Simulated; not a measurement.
# 2H-MoSSe bilayer (AA) in a perpendicular field, part 2 of 4

Aim: how the 2H-MoSSe bilayer (AA) screens a field along its normal, and what the field does to its bands. A positive field points along +c.

Plane-wave DFT, PBE-D3(BJ), built-in PAW (the session's first sound run).

So far. Step 2 (Relaxing the slab): The lattice constant a goes from 3.250 to 3.215 Å.

## 3. Single point, field 0

A sawtooth potential applies the field, turning back in the middle of the vacuum. With the dipole correction the typed value is the field outside the slab. The induced dipole is small, so the SCF threshold is tight.

The cell differs from the one that the last finished run ended in (c 43.472 → 28.066 Å).

input.yaml reads:

```yaml
crystal:
  lattice:
    - [3.2146149113, 0.0, 0.0]
    - [-1.6073074557, 2.7839381766, 0.0]
    - [0.0, 0.0, 28.0660873164]
  atoms:
    - { symbol: Se, position: [0.3333333333, 0.6666666667, 0.3206717024] }
    - { symbol: Mo, position: [0.0, 0.0, 0.3816048898] }
    - { symbol: S, position: [0.3333333333, 0.6666666667, 0.4361925384] }
    - { symbol: Se, position: [0.3333333333, 0.6666666667, 0.5637581819] }
    - { symbol: Mo, position: [0.0, 0.0, 0.6246657612] }
    - { symbol: S, position: [0.3333333333, 0.6666666667, 0.6793282976] }
kpoints:
  mp_grid: { grid: [18, 18, 1] }
  band_path:
    path: [[0, 0, 0], [0.5, 0, 0], [0.33333333, 0.33333333, 0], [0, 0, 0]]
    npoints: 16
hamiltonian:
  xc: pbe
  dispersion: d3bj
scf:
  occupations: { method: fermi_dirac, width: 0.02585 }
  convergence: { dr2_threshold: 1.0e-10 }
efield:
  axis: 3
  dipole_correction: true
  ramp_position: 0.97
  ramp_width: 0.06
  amplitude: 0
output:
  dos: { projected: true, e_range: [-6, 5] }
  bader: true
  write_potential: true
  write_density: true
  volumetric_format: npy
  elf: true
```

Run with:

```bash
$ dft run input.yaml --threads 4 --pin off --max-ram 6144MiB --backend cpu --events-out ev --progress --plain --runs-dir out
```

Numbers of over 12 decimals in the logs are rounded to 6 here.

The program printed:

```text
[...]
Crystal: 6 atoms, lattice volume = 251.172 Å³
Basis set: ecut = 420 eV, 4989 PW (Γ)
Bands: 44, of which v1, the nominal top of the filled ones, is band 36 counted from 1 (35 counted from 0)
Symmetry: 6 space group operations
[...]
k-points: 37 of 324 (time reversal used)
[...]
SCF iter   1: F=—  HF=-22661.174718 eV  |F-HF|=—  |Δ(HF+E_count)|=         —  Δρ=4.41e-3  dr2=2.09e-1  ethr=1.77e-3  p=-0.090 e·Å  D=-6.46e-2 V/Å  ΔV_dip=1.81 eV  dr2_dipole=4.40e-2  V_vac-E_F(+/−)=5.64/3.83 eV  ⟨swp⟩=10.6  Hψ=7558  notcnv=0  defer=5
efield: sawtooth ramp at fractional position 0.9700 (set: `efield.ramp_position`, or a place that a band, a saddle search or an elastic batch's reference lends), width 0.0600; the density the first Hamiltonian is built on has a dipole p = -0.090 e·Å; the dipole correction subtracts the counter field D = -6.46e-2 V/Å, which shifts the + side's vacuum level by +1.81 eV against the − side's; the planar-averaged density in the ramp window peaks in size at 2.9e-5 e/Å³
[...]
SCF iter   2: F=—  HF=-22661.173948 eV  |F-HF|=—  |Δ(HF+E_count)|=   7.71e-4  Δρ=3.06e-3  dr2=1.06e-1  ethr=2.90e-4  p=-0.046 e·Å  D=-3.29e-2 V/Å  ΔV_dip=0.92 eV  dr2_dipole=3.26e-2  V_vac-E_F(+/−)=5.33/4.41 eV  ⟨swp⟩=3.1  Hψ=2654  notcnv=0  defer=91
[...]
SCF iter  14: F=-22661.167095 eV  HF=-22661.167095 eV  |F-HF|=8.73e-11  |Δ(HF+E_count)|=  2.55e-11  Δρ=6.42e-8  dr2=1.31e-11  ethr=1.00e-12  p=-0.072 e·Å  D=-5.16e-2 V/Å  ΔV_dip=1.45 eV  dr2_dipole=1.27e-12  V_vac-E_F(+/−)=5.51/4.06 eV  ⟨swp⟩=8.3  Hψ=4805  notcnv=0
SCF 1 converged in 14 iterations: F = -22661.167095 eV  dr2 = 1.31e-11
[...]
NSCF: frozen V_eff on 49 k-points
efield: sawtooth ramp at fractional position 0.9700 (kept from the solve that this one continues, or follows in the run), width 0.0600; the density the first Hamiltonian is built on has a dipole p = -0.072 e·Å; the dipole correction subtracts the counter field D = -5.16e-2 V/Å, which shifts the + side's vacuum level by +1.45 eV against the − side's; the planar-averaged density in the ramp window peaks in size at 9.9e-6 e/Å³
WARN: The output density's exchange-correlation potential varies sharply where the density is thin. Do not read a vacuum level from v_tot or v_xc, or from such a field of the output density. On a cell that repeats whose density bears no net charge and no dipole along the vacuum's axis use v_es (v_loc + v_h of the components); under efield.dipole_correction with no amplitude use v_es + v_field, which holds any externa [...]
SCF converged after 14 iterations
Free energy (F): -22661.167095 eV
[...]
Internal energy: -22661.167095 eV  (E = F + TS)
E sigma→0 (E₀):  -22661.167095 eV
Fermi energy:    2.847952 eV
Dipole field:    D = -0.051557 V/Å  (p = -0.071564 e·Å, saw-weighted, corrected)
Work function:   Φ+ = 5.5069 eV   Φ− = 4.0599 eV
Levels:          The Fermi level and band energies are counted from a zero that moves with the ramp; work functions are not
[...]
--- Band table (eV; the first three rows and the last of 37) ---
  k-point 0: bands = [... 32 lower, 1.2170, 1.2170, 1.7024, 2.3468, 4.5561, 4.5561, 4.8973, 4.8973, ... 4 higher]
  k-point 1: bands = [... 32 lower, 1.1516, 1.2004, 1.7358, 2.3252, 4.4708, 4.6104, 4.6900, 4.8542, ... 4 higher]
  k-point 2: bands = [... 32 lower, 0.9914, 1.1536, 1.7478, 2.2439, 4.2072, 4.3504, 4.5900, 4.8997, ... 4 higher]
  k-point 36: bands = [... 32 lower, -0.5124, 0.2475, 1.6684, 2.3518, 3.3477, 4.0339, 4.4416, 5.0360, ... 4 higher]
--- Bader charges: 6 sites ---
  site symbol  charge [e]  shift [e]
     0     Se     -0.4728     0.0005
     1     Mo      1.1027     0.0015
     2      S     -0.6355     0.0010
     3     Se     -0.4673     0.0005
     4     Mo      1.1027     0.0015
     5      S     -0.6297     0.0010
  estimated error of the sums over rays = 4.9e-4 e
```

Elapsed: 34 s, on 4 threads of Arm Neoverse V1, shared host; peak memory 0.84 GiB; 2.2 min of CPU time.

The column dr2 measures how far the density is from self-consistency, as an energy; F and HF (Harris–Foulkes) agree once it is small.

This step gave:

```yaml
gap_on_the_k_mesh: 0.9959 eV
dipole_along_the_normal: -0.07156 e·Å
gap_along_the_path: 0.9959 eV
smallest_direct_gap_along_the_path: 0.9959 eV
step_between_the_vacuum_levels: 1.447 eV
ionisation_energy_upper_face: 6.003 eV
electron_affinity_upper_face: 5.007 eV
ionisation_energy_lower_face: 4.556 eV
gap_the_smaller_of_path_and_mesh: 0.9959 eV
```

Running mean over a fixed 2.8 Å (it still follows the layers) of the planar mean; the ramp of the sawtooth is left out. Table of electron's electrostatic potential energy less the Fermi level by z:

z (Å), electron's electrostatic potential energy less the Fermi level (eV) and a bar from the least value:
```
      3.5        4.1 ###########################
      4.0        4.1 ###########################
      4.5        4.1 ###########################
      5.0        4.1 ###########################
      5.5        4.0 ###########################
      6.0        4.0 ###########################
      6.5        3.8 ###########################
      7.0        3.0 #########################
      7.5        1.3 ######################
      8.0       -0.6 ###################
      8.5       -2.5 ################
      9.0       -5.1 ###########
      9.5       -8.8 #####
     10.0      -10.6 #
     10.5      -11.0 #
     11.0      -11.4 
     11.5      -11.0 #
     12.0       -8.1 ######
     12.5       -4.2 #############
     13.0       -1.6 #################
     13.5        0.4 #####################
     14.0        1.4 #######################
     14.5        0.9 ######################
     15.0       -0.7 ###################
     15.5       -2.6 ################
     16.0       -5.8 ##########
     16.5       -9.1 ####
     17.0      -10.1 ##
     17.5      -10.5 ##
     18.0      -10.7 #
     18.5       -9.6 ###
     19.0       -5.9 ##########
     19.5       -2.4 ################
     20.0        0.0 ####################
     20.5        2.4 ########################
     21.0        4.5 ############################
     21.5        5.3 ##############################
     22.0        5.5 ##############################
     22.5        5.5 ##############################
     23.0        5.5 ##############################
     23.5        5.5 ##############################
     24.0        5.5 ##############################
     24.5        5.5 ##############################
```

The density of states has structure finer than the step of the table below, so its rows give means over 0.25 eV, whole bins alone (the curve runs from -6 to 2.38 eV). Peaks (eV: height): -4.370: 15.5, -4.150: 12.6, -3.570: 9.36, -1.700: 9.15, 1.690: 11.4, 1.940: 9.69, 2.110: 9.17.

Table of density of states by energy, zero at the Fermi level of the run, which the smearing sets inside the gap; means over each step:

energy (eV), density of states (states/eV a cell) and a bar:
```
    -5.75        3.6 ##############
    -5.50        4.7 ##################
    -5.25        4.0 ###############
    -5.00        6.1 ########################
    -4.75        2.4 #########
    -4.50        4.7 ##################
    -4.25        7.7 ##############################
    -4.00        4.6 ##################
    -3.75        4.0 ###############
    -3.50        6.8 ##########################
    -3.25        4.4 #################
    -3.00        4.7 ##################
    -2.75        5.7 ######################
    -2.50        5.0 ###################
    -2.25        5.7 ######################
    -2.00        5.2 ####################
    -1.75        5.7 ######################
    -1.50        3.5 ##############
    -1.25        3.3 #############
    -1.00        3.7 ##############
    -0.75        2.2 ########
    -0.50        0.7 ###
    -0.25        0.0 
     0.00        0.0 
     0.25        0.0 
     0.50        1.0 ####
     0.75        4.1 ################
     1.00        2.7 ###########
     1.25        6.8 ##########################
     1.50        6.1 ########################
     1.75        7.0 ###########################
     2.00        7.4 #############################
     2.25        4.9 ###################
```

Projected DOS per atom over height of the atomic layer and energy from the Fermi level. Layers: Se Mo S Se Mo S from below.

Values in states/eV, 22 rows by 6 columns, each cell a mean:
```
0.47 0.93 0.43 0.63 2.47 0.91
0.50 1.62 0.84 0.69 2.55 0.47
0.69 2.61 0.74 0.57 1.78 0.29
0.61 2.31 0.36 0.09 0.18 0.03
0.67 1.77 0.32 0.03 0.06 0.01
0.00 0.00 0.00 0.00 0.00 0.00
0.00 0.00 0.00 0.00 0.00 0.00
0.00 0.01 0.01 0.06 0.46 0.13
0.00 0.01 0.01 0.36 1.65 0.57
0.10 0.75 0.32 0.60 1.26 0.70
0.39 1.62 0.61 0.92 0.73 0.52
0.50 1.01 0.49 1.32 1.09 0.96
1.21 0.93 0.60 1.04 0.61 0.88
1.26 1.05 0.89 0.45 0.86 0.72
1.03 0.55 0.88 0.46 0.81 0.67
0.47 0.88 0.73 1.02 1.35 1.48
0.52 0.88 0.71 0.58 0.59 0.66
1.08 1.30 1.42 1.27 1.28 1.51
0.54 0.54 0.59 0.30 0.22 0.25
1.19 1.20 1.49 0.43 0.33 0.41
0.35 0.27 0.28 1.13 1.38 1.38
0.46 0.38 0.47 0.88 0.72 0.52
```
Columns: height of the atomic layer (Å) from 9 to 19.1 (not evenly spaced); rows upwards: energy from the Fermi level (eV) from -5.96 to 2.32.

Electronic bands along the path, in eV, zero at the Fermi level of the run, which the smearing sets inside the gap:

```
  point  band 33  band 34  band 35  band 36  band 37  band 38  band 39  band 40
      Γ    -1.63    -1.63    -1.15    -0.50     1.71     1.71     2.05     2.05
halfway    -2.09    -1.87    -1.66    -1.18     0.73     1.22     1.37     1.86
      M    -1.86    -1.78    -1.17    -1.11     1.01     1.40     1.70     2.08
halfway    -2.76    -2.38    -1.41    -0.73     0.89     1.57     1.70     2.11
      K    -3.36    -2.60    -1.18    -0.50     0.50     1.19     1.59     2.19
halfway    -2.25    -1.89    -1.52    -1.09     0.52     1.15     1.19     1.60
      Γ    -1.63    -1.63    -1.15    -0.50     1.71     1.71     2.05     2.05
```

Valence density in the ca plane at fractional y = 0.667, with atoms of Se and S within 0.2 Å of it. It is the smooth field of the valence electrons, not physical close to the nuclei.

Ten steps, logarithmic in the rise over the least value, from '0' (0 e/Å³) to '9' (27 e/Å³), each cell a mean:
```
00000000000000011112221111000000001111222111
00000000000000011112221110000000001111222111
00000000000001122211221221100000112221121222
00000000000012354321112333210001245432111233
00000000000013698421112323320001379842112332
00000000000013799521113323320001379842112332
00000000000012465321112333210001246532111233
00000000000001222211222222100000122221121222
```
Columns run along c (16.0 Å, from fractional 0.12 to 0.69 of the cell), rows up along a (3.2 Å). Atoms in or near the plane, at fractional coordinates: Se at (0.32, 0.33), S at (0.44, 0.33), Se at (0.56, 0.33), S at (0.68, 0.33).

Electrostatic potential energy in the ca plane at fractional y = 0.667, with atoms of Se and S within 0.2 Å of it. With pseudopotentials it is smooth inside the atoms' cores, unlike the true potential.

Ten even steps from '0' (-31 eV) to '9' (7 eV), each cell a mean:
```
99999999999999988875457899999999998887545789
99999999999999998875457899999999999887545789
99999999999998766776667777899999876777667777
99999999999996443478887312589999644357888631
99999999999984465368884000179998456536888300
99999999999984566358884000179998456636888301
99999999999986344478886201489998534347888620
99999999999998756777677767899999865677767776
```
Columns run along c (16.0 Å, from fractional 0.12 to 0.69 of the cell; values clipped at the 3rd and 97th percentile), rows up along a (3.2 Å). Atoms in or near the plane, at fractional coordinates: Se at (0.32, 0.33), S at (0.44, 0.33), Se at (0.56, 0.33), S at (0.68, 0.33).

ELF in the ca plane at fractional y = 0.667, with atoms of Se and S within 0.2 Å of it. It is the smooth field of the valence electrons, not physical close to the nuclei.

Values, 5 rows by 16 columns, each cell a mean:
```
0.00 0.00 0.00 0.01 0.08 0.27 0.22 0.30 0.22 0.18 0.02 0.10 0.29 0.20 0.29 0.23
0.00 0.00 0.00 0.06 0.38 0.59 0.43 0.22 0.50 0.56 0.13 0.37 0.60 0.37 0.23 0.55
0.00 0.00 0.02 0.31 0.82 0.64 0.62 0.29 0.64 0.78 0.36 0.72 0.60 0.58 0.33 0.62
0.00 0.00 0.02 0.37 0.85 0.51 0.58 0.31 0.52 0.69 0.40 0.75 0.45 0.56 0.36 0.45
0.00 0.00 0.01 0.14 0.62 0.73 0.57 0.23 0.67 0.77 0.23 0.56 0.73 0.50 0.26 0.72
```
Columns run along c (16.0 Å, from fractional 0.12 to 0.69 of the cell), rows up along a (3.2 Å). Atoms in or near the plane, at fractional coordinates: Se at (0.32, 0.33), S at (0.44, 0.33), Se at (0.56, 0.33), S at (0.68, 0.33).

The gap is 1.00 eV, with the valence edge 6.00 eV and the conduction edge 5.01 eV under the upper vacuum level.

## 4. Atoms held, field 0.03 V/Å

input.yaml, as its differences from that of step 3:

```diff
@@ -28,6 +28,4 @@
   ramp_width: 0.06
-  amplitude: 0
+  amplitude: 0.03
 output:
-  dos: { projected: true, e_range: [-6, 5] }
-  bader: true
   write_potential: true
@@ -35,2 +33 @@
   volumetric_format: npy
-  elf: true
```

The program printed:

```text
[...]
Crystal: 6 atoms, lattice volume = 251.172 Å³
Basis set: ecut = 420 eV, 4989 PW (Γ)
Bands: 44, of which v1, the nominal top of the filled ones, is band 36 counted from 1 (35 counted from 0)
Symmetry: 6 space group operations
[...]
k-points: 37 of 324 (time reversal used)
[...]
k-point 0: bands = [... 32 lower, 1.2351, 1.2351, 1.6912, 2.3636, 4.5360, 4.5360, 4.8749, 4.8749, ... 4 higher]
  k-point 1: bands = [... 32 lower, 1.1698, 1.2129, 1.7279, 2.3424, 4.4505, 4.5905, 4.6676, 4.8314, ... 4 higher]
  k-point 2: bands = [... 32 lower, 1.0093, 1.1583, 1.7432, 2.2622, 4.1839, 4.3324, 4.5695, 4.8777, ... 4 higher]
  k-point 36: bands = [... 32 lower, -0.5274, 0.2637, 1.6469, 2.3699, 3.3264, 4.0522, 4.4216, 5.0159, ... 4 higher]
[key lines of the parts left out:]
SCF converged after 16 iterations
Free energy (F): -22661.165190 eV
Fermi energy:    2.846225 eV
Dipole field:    D = -0.039941 V/Å  (p = -0.055440 e·Å, saw-weighted, corrected)
```

Run time: 24 s. Hardware: 4 threads; peak memory 0.81 GiB; 93 s of CPU time.

The dipole is -0.0554 e·Å, 0.0161 e·Å from its value without field, and the gap 0.956 eV.

## 5. Single point, field -0.03 V/Å

input.yaml, as its differences from that of step 4:

```diff
@@ -28,3 +28,3 @@
   ramp_width: 0.06
-  amplitude: 0.03
+  amplitude: -0.03
 output:
```

The program printed:

```text
[...]
Crystal: 6 atoms, lattice volume = 251.172 Å³
Basis set: ecut = 420 eV, 4989 PW (Γ)
Bands: 44, of which v1, the nominal top of the filled ones, is band 36 counted from 1 (35 counted from 0)
Symmetry: 6 space group operations
[...]
k-points: 37 of 324 (time reversal used)
[...]
k-point 0: bands = [... 32 lower, 1.1986, 1.1986, 1.7134, 2.3304, 4.5763, 4.5763, 4.9198, 4.9198, ... 4 higher]
  k-point 1: bands = [... 32 lower, 1.1334, 1.1873, 1.7438, 2.3084, 4.4910, 4.6302, 4.7125, 4.8769, ... 4 higher]
  k-point 2: bands = [... 32 lower, 0.9733, 1.1481, 1.7528, 2.2257, 4.2305, 4.3683, 4.6105, 4.9218, ... 4 higher]
  k-point 36: bands = [... 32 lower, -0.4971, 0.2315, 1.6898, 2.3335, 3.3691, 4.0154, 4.4614, 5.0560, ... 4 higher]
[key lines of the parts left out:]
SCF converged after 15 iterations
Free energy (F): -22661.169484 eV
Fermi energy:    2.849679 eV
Dipole field:    D = -0.063171 V/Å  (p = -0.087686 e·Å, saw-weighted, corrected)
```

Elapsed: 23 s, on 4 threads; peak memory 0.8 GiB.

The dipole is -0.0877 e·Å, -0.0161 e·Å from its value without field, and the gap 1.036 eV.

## 6. Atoms held, field 0.15 V/Å

input.yaml, as its differences from that of step 5:

```diff
@@ -28,3 +28,3 @@
   ramp_width: 0.06
-  amplitude: -0.03
+  amplitude: 0.15
 output:
```

The program printed:

```text
[...]
Crystal: 6 atoms, lattice volume = 251.172 Å³
Basis set: ecut = 420 eV, 4989 PW (Γ)
Bands: 44, of which v1, the nominal top of the filled ones, is band 36 counted from 1 (35 counted from 0)
Symmetry: 6 space group operations
[...]
k-points: 37 of 324 (time reversal used)
[...]
k-point 0: bands = [... 32 lower, 1.3064, 1.3064, 1.6453, 2.4326, 4.4554, 4.4554, 4.7855, 4.7855, ... 4 higher]
  k-point 1: bands = [... 32 lower, 1.2408, 1.2571, 1.7001, 2.4128, 4.3691, 4.5112, 4.5780, 4.7408, ... 4 higher]
  k-point 2: bands = [... 32 lower, 1.0797, 1.1694, 1.7312, 2.3364, 4.0902, 4.2591, 4.4876, 4.7898, ... 4 higher]
  k-point 36: bands = [... 32 lower, -0.4992, 0.3291, 1.5614, 2.4410, 3.2413, 4.1240, 4.3407, 4.9342, ... 4 higher]
[key lines of the parts left out:]
SCF converged after 16 iterations
Free energy (F): -22661.162412 eV
Fermi energy:    2.839061 eV
Dipole field:    D = 0.006608 V/Å  (p = 0.009173 e·Å, saw-weighted, corrected)
```

Run time: 24 s. Hardware: 4 threads; peak memory 0.8 GiB.

The dipole is 0.00917 e·Å, 0.0807 e·Å from its value without field, and the gap 0.800 eV.

## 7. Single point, field 0.25 V/Å

input.yaml, as its differences from that of step 6:

```diff
@@ -28,3 +28,3 @@
   ramp_width: 0.06
-  amplitude: 0.15
+  amplitude: 0.25
 output:
```

The program printed:

```text
[...]
Crystal: 6 atoms, lattice volume = 251.172 Å³
Basis set: ecut = 420 eV, 4989 PW (Γ)
Bands: 44, of which v1, the nominal top of the filled ones, is band 36 counted from 1 (35 counted from 0)
Symmetry: 6 space group operations
[...]
k-points: 37 of 324 (time reversal used)
[...]
k-point 0: bands = [... 32 lower, 1.3637, 1.3637, 1.6073, 2.4911, 4.3886, 4.3886, 4.7115, 4.7115, ... 4 higher]
  k-point 1: bands = [... 32 lower, 1.2844, 1.2979, 1.6845, 2.4723, 4.3013, 4.4454, 4.5034, 4.6658, ... 4 higher]
  k-point 2: bands = [... 32 lower, 1.1362, 1.1682, 1.7300, 2.3983, 4.0118, 4.1973, 4.4195, 4.7172, ... 4 higher]
  k-point 36: bands = [... 32 lower, -0.4388, 0.3837, 1.4906, 2.4982, 3.1709, 4.1819, 4.2726, 4.8655, ... 4 higher]
[key lines of the parts left out:]
SCF converged after 18 iterations
Free energy (F): -22661.166028 eV
Fermi energy:    2.832622 eV
Dipole field:    D = 0.045509 V/Å  (p = 0.063169 e·Å, saw-weighted, corrected)
```

Run time: 25 s. Hardware: 4 threads; peak memory 0.81 GiB; 96 s of CPU time.

The dipole is 0.0632 e·Å, 0.135 e·Å from its value without field, and the gap 0.673 eV.

## 8. Atoms held, field -0.25 V/Å

input.yaml, as its differences from that of step 7:

```diff
@@ -28,4 +28,6 @@
   ramp_width: 0.06
-  amplitude: 0.25
+  amplitude: -0.25
 output:
+  dos: { projected: true, e_range: [-6, 5] }
+  bader: true
   write_potential: true
@@ -33 +35,2 @@
   volumetric_format: npy
+  elf: true
```

The program printed:

```text
[...]
Crystal: 6 atoms, lattice volume = 251.172 Å³
Basis set: ecut = 420 eV, 4989 PW (Γ)
Bands: 44, of which v1, the nominal top of the filled ones, is band 36 counted from 1 (35 counted from 0)
Symmetry: 6 space group operations
[...]
k-points: 37 of 324 (time reversal used)
[...]
k-point 36: bands = [... 32 lower, -0.3902, 0.1241, 1.8465, 2.1962, 3.5254, 3.8764, 4.5977, 5.0373, ... 4 higher]
--- Bader charges: 6 sites ---
  site symbol  charge [e]  shift [e]
     0     Se     -0.4607     0.0005
     1     Mo      1.1022     0.0015
     2      S     -0.6436     0.0010
     3     Se     -0.4588     0.0005
     4     Mo      1.1020     0.0015
     5      S     -0.6412     0.0010
  estimated error of the sums over rays = 4.8e-4 e
[key lines of the parts left out:]
SCF converged after 15 iterations
Free energy (F): -22661.201761 eV
Fermi energy:    2.864587 eV
Dipole field:    D = -0.148192 V/Å  (p = -0.205700 e·Å, saw-weighted, corrected)
```

Wall time 36 s (4 threads); peak memory 0.82 GiB.

The dipole is -0.206 e·Å, -0.134 e·Å from its value without field, and the gap 1.298 eV.

(Part 2 of 4 ends here.)

[Logs are printed without paths, hosts, clocks, repeated set-up lines and the standing remarks that a program may print on its own settings, such as how far it seeks lower states.]

[Hosts, paths, dates, database ids (printed as entryN), source tags and the programs' standing remarks are cut or masked in the printed files.]

[Maps of the electrostatic potential energy from the program leave out the sawtooth potential of an applied field or a dipole correction, so their vacuum need not be flat; planar profiles and work functions include it.]

[The density of states shown here was stored with 400 of the rows of the run's finer table, so its peaks can read low, often by over a quarter, or be missed, and its means over a window can be off by a tenth or more.]
